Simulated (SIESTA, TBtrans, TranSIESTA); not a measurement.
**Bi chain with one bond drawn out by 0.3 Å: electron transport, first of a series**

How does the conductance change along a series of junctions, the first being Bi chain with one bond drawn out by 0.3 Å? The current runs along the third cell vector; the first and last atoms are layers of the leads.

Calculated with SIESTA 5.4.2, TranSIESTA 5.4.2 and TBtrans 5.4.2; PBE, numerical atomic orbitals (SZP), PseudoDojo norm-conserving files converted to PSML; Green functions with half-infinite leads, in the first sound run; inputs show where later runs differ.

### 1. The structure

The cell holds 10 atoms: 10 Bi. Cell: a = 9.000 Å, b = 9.000 Å, c = 29.300 Å, α = 90.0°, β = 90.0°, γ = 90.0°. Regions: left electrode layer, 3 atoms (3 Bi); scattering region, 4 atoms (4 Bi); right electrode layer, 3 atoms (3 Bi). Vacuum lies along a and b. The structure's axis is c.

Structure file:

```xyz
10
Lattice="9.0000 0.0000 0.0000 0.0000 9.0000 0.0000 0.0000 0.0000 29.3000" Properties=species:S:1:pos:R:3
Bi    4.5000    4.5000    1.4500
Bi    4.5000    4.5000    4.3500
Bi    4.5000    4.5000    7.2500
Bi    4.5000    4.5000   10.1500
Bi    4.5000    4.5000   13.0500
Bi    4.5000    4.5000   16.2500
Bi    4.5000    4.5000   19.1500
Bi    4.5000    4.5000   22.0500
Bi    4.5000    4.5000   24.9500
Bi    4.5000    4.5000   27.8500
```

### 2. Bulk run of the lead

The half-infinite leads enter through self-energies, which come from the Hamiltonian of one bulk principal layer. This run also gives the lead's Fermi level, to which the junction is matched.

Contents of ELEC.fdf:

```
SystemLabel ELEC
NumberOfAtoms 3
NumberOfSpecies 1
%block ChemicalSpeciesLabel
  1 83 Bi
%endblock ChemicalSpeciesLabel
LatticeConstant 1.0 Ang
%block LatticeVectors
  9.000000 0.000000 0.000000
  0.000000 9.000000 0.000000
  0.000000 0.000000 8.700000
%endblock LatticeVectors
AtomicCoordinatesFormat Ang
%block AtomicCoordinatesAndAtomicSpecies
  4.500000 4.500000 1.450000 1
  4.500000 4.500000 4.350000 1
  4.500000 4.500000 7.250000 1
%endblock AtomicCoordinatesAndAtomicSpecies
XC.Functional GGA
XC.Authors PBE
PAO.BasisSize SZP
PAO.EnergyShift 0.01 Ry
PAO.SplitNorm 0.15
Mesh.Cutoff 250 Ry
ElectronicTemperature 300 K
Spin non-polarized
MaxSCFIterations 200
SCF.MustConverge true
SCF.DM.Tolerance 0.0001
SCF.H.Tolerance 0.001 eV
SCF.Mixer.Method Pulay
SCF.Mixer.Weight 0.1
SCF.Mixer.History 10
WriteMullikenPop 1
%block kgrid.MonkhorstPack
  1 0 0 0.0
  0 1 0 0.0
  0 0 36 0.0
%endblock kgrid.MonkhorstPack
Diag.ParallelOverK true
TS.HS.Save true
```

Run with:

```console
$ OMP_NUM_THREADS=1 mpirun -n 2 siesta ELEC.fdf > s0.lead.out
```

The program printed:

```text
[set-up: chosen lines alone; mixer, timer, moment and ruler lines and repeats of a warning are left out throughout]
                           *  WELCOME TO SIESTA  *
reinit: Reading from file ELEC.fdf
reinit: System Label: ELEC
Semicore shell(s) with 10 electrons included in the valence for Bi
%block PAO.Basis                 # Define Basis set
# WARNING: This information might be incomplete!
Bi                    4                    # Species label, number of l-shells
 n=6   0   1                         # n, l, Nzeta
   5.149
   1.000
 n=6   1   1                         # n, l, Nzeta
   7.025
   1.000
 n=5   2   1                         # n, l, Nzeta
   3.455
   1.000
 n=6   2   1                         # n, l, Nzeta
   7.025
   1.000
%endblock PAO.Basis
siesta: System type = chain
initatomlists: Number of atoms, orbitals, and projectors:      3    42    54
redata: Spin configuration                          = none
redata: Mesh Cutoff                                 =   250.0000 Ry
redata: Max. number of SCF Iter                     =      200
Total number of electrons:    45.000000
siesta: k-grid: Number of k-points = 19
Attempting to read DM from file... Failed...
InitMesh: MESH = 90 x 90 x 90 = 729000
InitMesh: Mesh cutoff (required, used) =   250.000   276.377 Ry
[...]
iscf     Eharris(eV)        E_KS(eV)     FreeEng(eV)     dDmax    Ef(eV) dHmax(eV)
   scf:    1    -6693.524094    -6690.170412    -6690.176113  0.485150 -3.387264  3.147507
   scf:    2    -6690.257379    -6690.214173    -6690.219779  0.005990 -3.476161  2.761935
   scf:    3    -6690.492798    -6690.369179    -6690.374982  0.052041 -4.149747  0.050327
   scf:    4    -6690.369322    -6690.369252    -6690.375023  0.000483 -4.142070  0.017336
   scf:    5    -6690.369428    -6690.369341    -6690.375048  0.000583 -4.139393  0.012532
   scf:    6    -6690.369341    -6690.369341    -6690.375049  0.000026 -4.139808  0.010765
   scf:    7    -6690.369334    -6690.369337    -6690.375050  0.000158 -4.142549  0.000192
mix: Pulay -- inversion failed, > SVD [rank/size] 3 / 6
   scf:    8    -6690.369337    -6690.369337    -6690.375050  0.000003 -4.142591  0.000014
SCF Convergence by DM+H criterion
max |DM_out - DM_in|         :     0.0000025975
max |H_out - H_in|      (eV) :     0.0000141847
SCF cycle converged after 8 iterations
[...]
siesta: E_KS(eV) =            -6690.3693
[...]
Max    0.000000    constrained
[...]
siesta: Final energy (eV):
siesta:  Band Struct. =    -937.016822
siesta:       Kinetic =    3189.156101
siesta:       Hartree =    4109.594891
siesta:         Edftu =       0.000000
siesta:       Eso     =       0.000000
siesta:    Ext. field =       0.000000
siesta:         Exch. =   -1655.924221
siesta:         Corr. =    -108.295807
siesta:     Bulk bias =       0.000000
siesta:   Exch.-corr. =   -1764.220028
siesta:  Ion-electron =  -11328.940278
siesta:       Ion-ion =    -895.960024
siesta:       Ekinion =       0.000000
siesta: D3 dispersion =       0.000000
siesta:         Total =   -6690.369337
siesta:         Fermi =      -4.142591
[...]
WARNING: BASIS_ENTHALPY and BASIS_HARRIS_ENTHALPY files are deprecated. They will be removed in future releases.
[...]
Mulliken Atomic Populations:
Atom #   charge [q] valence [e]  Species
     1     0.000000   15.000000  Bi
     2     0.000000   15.000000  Bi
     3    -0.000000   15.000000  Bi
--------------------
 Total     0.000000
[...]
Job completed
Job completed
```

Run time: 9.6 s. Hardware: 2 MPI ranks of Intel Xeon Platinum 8259CL at 2.50GHz (Skylake/Cascade Lake), shared host; peak memory 0.43 GiB.

This step gave:

| Quantity | Value |
| --- | --- |
| free energy | -6690.3750 eV |
| Fermi energy | -4.143 eV |
| orbitals | 42 |
| largest coupling past the next principal layer | 0 eV |

SIESTA lists orbital radii in bohr. The longest on the lead's atoms, 7.03 bohr, is 3.72 Å, so two such orbitals overlap up to 7.43 Å; the nearest atoms of layers two apart are 11.60 Å apart. The projectors of the pseudopotentials let the Hamiltonian reach a little farther than the overlap.

A principal layer may touch only the next one. The stored Hamiltonian has no element past the next layer.

### 3. The junction at zero bias, case stretch 0.3 Å

This step: PBE, numerical atomic orbitals (SZP), PseudoDojo norm-conserving files converted to PSML; open system by non-equilibrium Green functions (TranSIESTA 5.4.2).

Now the junction itself. A periodic cycle gives a start, then the density is found from Green functions with open boundaries, summed on a complex contour that starts below the deepest valence shell.

Contents of DEV.fdf:

```
SystemLabel DEV
NumberOfAtoms 10
NumberOfSpecies 1
%block ChemicalSpeciesLabel
  1 83 Bi
%endblock ChemicalSpeciesLabel
LatticeConstant 1.0 Ang
%block LatticeVectors
  9.000000 0.000000 0.000000
  0.000000 9.000000 0.000000
  0.000000 0.000000 29.300000
%endblock LatticeVectors
AtomicCoordinatesFormat Ang
%block AtomicCoordinatesAndAtomicSpecies
  4.500000 4.500000 1.450000 1
  4.500000 4.500000 4.350000 1
  4.500000 4.500000 7.250000 1
  4.500000 4.500000 10.150000 1
  4.500000 4.500000 13.050000 1
  4.500000 4.500000 16.250000 1
  4.500000 4.500000 19.150000 1
  4.500000 4.500000 22.050000 1
  4.500000 4.500000 24.950000 1
  4.500000 4.500000 27.850000 1
%endblock AtomicCoordinatesAndAtomicSpecies
XC.Functional GGA
XC.Authors PBE
PAO.BasisSize SZP
PAO.EnergyShift 0.01 Ry
PAO.SplitNorm 0.15
Mesh.Cutoff 250 Ry
ElectronicTemperature 300 K
Spin non-polarized
MaxSCFIterations 200
SCF.MustConverge true
SCF.DM.Tolerance 0.002
SCF.H.Tolerance 0.03 eV
TS.SCF.DM.Tolerance 0.0001
TS.SCF.H.Tolerance 2.205e-04 Ry
SCF.Mixer.Method Pulay
SCF.Mixer.Weight 0.1
SCF.Mixer.History 10
WriteMullikenPop 1
%block kgrid.MonkhorstPack
  1 0 0 0.0
  0 1 0 0.0
  0 0 6 0.0
%endblock kgrid.MonkhorstPack
%block TS.Elecs
  Left
  Right
%endblock TS.Elecs
%block TS.Elec.Left
  HS ELEC.TSHS
  chemical-potential Left
  semi-inf-direction -A3
  electrode-position 1
  bulk true
  Eta 0.0001 eV
  Out-of-core true
  tbt.Out-of-core false
%endblock TS.Elec.Left
%block TS.Elec.Right
  HS ELEC.TSHS
  chemical-potential Right
  semi-inf-direction +A3
  electrode-position end -1
  bulk true
  Eta 0.0001 eV
  Out-of-core true
  tbt.Out-of-core false
%endblock TS.Elec.Right
%block TS.ChemPots
  Left
  Right
%endblock TS.ChemPots
%block TS.ChemPot.Left
  mu V/2
  contour.eq
    begin
      C-Left
      T-Left
    end
%endblock TS.ChemPot.Left
%block TS.Contour.C-Left
  part circle
  from -50.0 eV + V/2 to -10 kT + V/2
  points 25
  method g-legendre
%endblock TS.Contour.C-Left
%block TS.Contour.T-Left
  part tail
  from prev to inf
  points 10
  method g-fermi
%endblock TS.Contour.T-Left
%block TS.ChemPot.Right
  mu -V/2
  contour.eq
    begin
      C-Right
      T-Right
    end
%endblock TS.ChemPot.Right
%block TS.Contour.C-Right
  part circle
  from -50.0 eV - V/2 to -10 kT - V/2
  points 25
  method g-legendre
%endblock TS.Contour.C-Right
%block TS.Contour.T-Right
  part tail
  from prev to inf
  points 10
  method g-fermi
%endblock TS.Contour.T-Right
TS.Elecs.Neglect.Principal true
TS.Contours.Eq.Pole 2.5 eV
%block TS.Contours.nEq
  neq
%endblock TS.Contours.nEq
%block TS.Contour.nEq.neq
  part line
  from -|V|/2 - 5 kT to |V|/2 + 5 kT
  delta 0.02 eV
  method mid-rule
%endblock TS.Contour.nEq.neq
SaveElectrostaticPotential true
DM.UseSaveDM true
SolutionMethod transiesta
TS.Voltage 0 eV
TS.SCF.dQ.Converge false
TS.Contours.nEq.Eta 0.005 eV
```

Run with:

```console
$ OMP_NUM_THREADS=1 mpirun -n 2 siesta DEV.fdf > s0.scf0.out
```

The program printed:

```text
[set-up: chosen lines alone; mixer, timer, moment and ruler lines and repeats of a warning are left out throughout]
                           *  WELCOME TO SIESTA  *
reinit: Reading from file DEV.fdf
reinit: System Label: DEV
Semicore shell(s) with 10 electrons included in the valence for Bi
# WARNING: This information might be incomplete!
siesta: System type = chain
initatomlists: Number of atoms, orbitals, and projectors:     10   140   180
redata: Spin configuration                          = none
redata: Mesh Cutoff                                 =   250.0000 Ry
redata: Max. number of SCF Iter                     =      200
Total number of electrons:   150.000000
siesta: k-grid: Number of k-points = 4
ts: Voltage                                         =    0.0000 Volts
ts: Electronic temperature                          =  300.000000 K
ts: Solution method                                 =    BTD
ts:           >> Electrodes <<
ts: >> Left
ts:   Semi-infinite direction for electrode         = negative wrt. E3
ts:   Chemical shift                                =    0.000000 eV
ts:   Electronic temperature                        =  300.000000 K
ts:   Bulk H, S in electrode region                 =    T
ts: >> Right
ts:   Semi-infinite direction for electrode         = positive wrt. E3
ts:   Chemical shift                                =    0.000000 eV
ts:   Electronic temperature                        =  300.000000 K
ts:   Bulk H, S in electrode region                 =    T
ts:            >> Residual contour <<
ts:    Number of poles                              =   16
ts:          >> Equilibrium contour <<
 Left principal cell is perfect!
 Right principal cell is perfect!
Attempting to read DM, EDM from TSDE file... Failed...
Attempting to read DM from file... Failed...
transiesta: Initialization run using siesta
InitMesh: MESH = 90 x 90 x 288 = 2332800
InitMesh: Mesh cutoff (required, used) =   250.000   267.025 Ry
[...]
iscf     Eharris(eV)        E_KS(eV)     FreeEng(eV)     dDmax    Ef(eV) dHmax(eV)
   scf:    1   -22312.541459   -22300.454643   -22300.476975  0.552629 -3.380562  3.291045
   scf:    2   -22300.706921   -22300.598118   -22300.620884  0.015857 -3.462006  3.299870
   scf:    3   -22300.568084   -22300.583300   -22300.606011  0.001319 -3.452430  3.440791
   scf:    4   -22301.500906   -22301.103646   -22301.122898  0.057164 -4.140130  0.410871
   scf:    5   -22301.122523   -22301.115539   -22301.136625  0.011568 -4.194636  0.112762
   scf:    6   -22301.117130   -22301.116881   -22301.138245  0.005218 -4.204366  0.024802
   scf:    7   -22301.117653   -22301.117314   -22301.138389  0.001707 -4.203384  0.029415
SCF Convergence by DM+H criterion
max |DM_out - DM_in|         :     0.0017066468
max |H_out - H_in|      (eV) :     0.0294154696
SCF cycle converged after 7 iterations
[...]
*  WELCOME TO TRANSIESTA  *
[...]
transiesta: Charge distribution, target =    150.00000
Total charge                  [Q]  :    150.00000
Device                        [D]  :     59.21264
Left                          [E1] :    44.22211
Left                 / device [C1] :     0.77962
Right                         [E2] :    44.22211
Right                / device [C2] :     0.77962
Other                         [O]  :      0.78390
Excess charge                [dQ]  : -2.84217E-14
ts-q:         D        E1        C1        E2        C2         dQ
ts-q:    59.204    44.222     0.782    44.222     0.782 -0.342E-02
[...]
iscf     Eharris(eV)        E_KS(eV)     FreeEng(eV)     dDmax    Ef(eV) dHmax(eV)
ts-scf:    1   -26189.662161   -26189.584046   -26189.584046  0.023243 -4.203384  0.059089
ts-q:    59.216    44.222     0.782    44.222     0.782  0.856E-02
ts-scf:    2   -26189.687370   -26189.635418   -26189.635418  0.001728 -4.203384  0.050339
ts-q:    59.211    44.222     0.782    44.222     0.782  0.235E-02
ts-scf:    3   -26189.573000   -26189.604481   -26189.604481  0.000875 -4.203384  0.032717
ts-q:    59.213    44.222     0.781    44.222     0.781  0.410E-02
ts-scf:    4   -26189.605844   -26189.605102   -26189.605102  0.000358 -4.203384  0.031277
ts-q:    59.215    44.222     0.779    44.222     0.779  0.181E-02
ts-scf:    5   -26189.525237   -26189.565269   -26189.565269  0.000898 -4.203384  0.002675
ts-q:    59.215    44.222     0.779    44.222     0.779  0.189E-02
ts-scf:    6   -26189.565179   -26189.565221   -26189.565221  0.000282 -4.203384  0.000480
ts-q:    59.215    44.222     0.779    44.222     0.779  0.181E-02
ts-scf:    7   -26189.563073   -26189.564150   -26189.564150  0.000050 -4.203384  0.000407
SCF Convergence by DM+H criterion
max |DM_out - DM_in|         :     0.0000503372
max |H_out - H_in|      (eV) :     0.0004071145
     Q(TS) - Q(dev)          :     0.0018145934
SCF cycle converged after 7 iterations
[...]
siesta: E_KS(eV) =           -22301.1764
[...]
Max    0.585628    constrained
[...]
Max    0.585628    constrained
[...]
transiesta: Charge distribution, target =    150.00000
Total charge                  [Q]  :    150.00181
Device                        [D]  :     59.21550
Left                          [E1] :    44.22211
Left                 / device [C1] :     0.77910
Right                         [E2] :    44.22211
Right                / device [C2] :     0.77910
Other                         [O]  :      0.78390
Excess charge                [dQ]  :  1.81459E-03
[...]
siesta: Final energy (eV):
siesta:  Band Struct. =   -3128.233635
siesta:       Kinetic =   10629.867951
siesta:       Hartree =   13626.355862
siesta:         Edftu =       0.000000
siesta:       Eso     =       0.000000
siesta:    Ext. field =       0.000000
siesta:         Exch. =   -5519.366485
siesta:         Corr. =    -360.823644
siesta:     Bulk bias =       0.000000
siesta:   Exch.-corr. =   -5880.190129
siesta:  Ion-electron =  -37623.478874
siesta:       Ion-ion =   -3053.731243
siesta:       Ekinion =       0.000000
siesta: D3 dispersion =       0.000000
siesta:         Total =  -22301.176432
ts:         E-dN  =       0.000000
ts:     Band Stru =   -1256.164463
ts:       Kinetic =    4255.431352
ts:      Ion-elec =  -35137.429993
ts:         Total =  -26189.564150
siesta:         Fermi =      -4.203384
siesta: Atomic forces (eV/Ang):
siesta:      1    0.000000   -0.000000    0.177508
siesta:      2    0.000000    0.000000   -0.077497
siesta:      3   -0.000000    0.000000   -0.187239
siesta:      4    0.000000    0.000000    0.585628
siesta:      5    0.000000   -0.000000    0.572389
siesta:      6   -0.000000    0.000000   -0.572389
siesta:      7    0.000000    0.000000   -0.585628
siesta:      8    0.000000    0.000000    0.187239
siesta:      9    0.000000    0.000000    0.077497
siesta:     10    0.000000    0.000000   -0.177508
siesta: ----------------------------------------
siesta:    Tot    0.000000    0.000000   -0.000000
[...]
WARNING: BASIS_ENTHALPY and BASIS_HARRIS_ENTHALPY files are deprecated. They will be removed in future releases.
[...]
Mulliken Atomic Populations:
Atom #   charge [q] valence [e]  Species
     1     0.000106   14.999894  Bi
     2    -0.000780   15.000780  Bi
     3    -0.002936   15.002936  Bi
     4     0.000728   14.999272  Bi
     5     0.001974   14.998026  Bi
     6     0.001974   14.998026  Bi
     7     0.000728   14.999272  Bi
     8    -0.002936   15.002936  Bi
     9    -0.000780   15.000780  Bi
    10     0.000106   14.999894  Bi
--------------------
 Total    -0.001815
[...]
dhscf: Vacuum level (max, mean) =    0.046240    0.020082 eV
[...]
Job completed
Job completed
```

Elapsed: 43 s, on 2 MPI ranks; peak memory 0.68 GiB.

This step gave:

- orbitals: 140
- excess charge of the open region: 0.00181 e

The open region is not held to a fixed charge; it ends 0.0018 electron over neutrality, which is small.

(Part 1 of 5 ends here.)

[Logs are printed without paths, hosts, clocks, repeated set-up lines and the standing remarks that a program may print on its own settings, such as how far it seeks lower states.]

[Hosts, paths, dates, database ids (printed as entryN), source tags and the programs' standing remarks are cut or masked in the printed files.]

[The hand estimate by Mott's formula is printed only where it lies within 25 % of the full integral.]
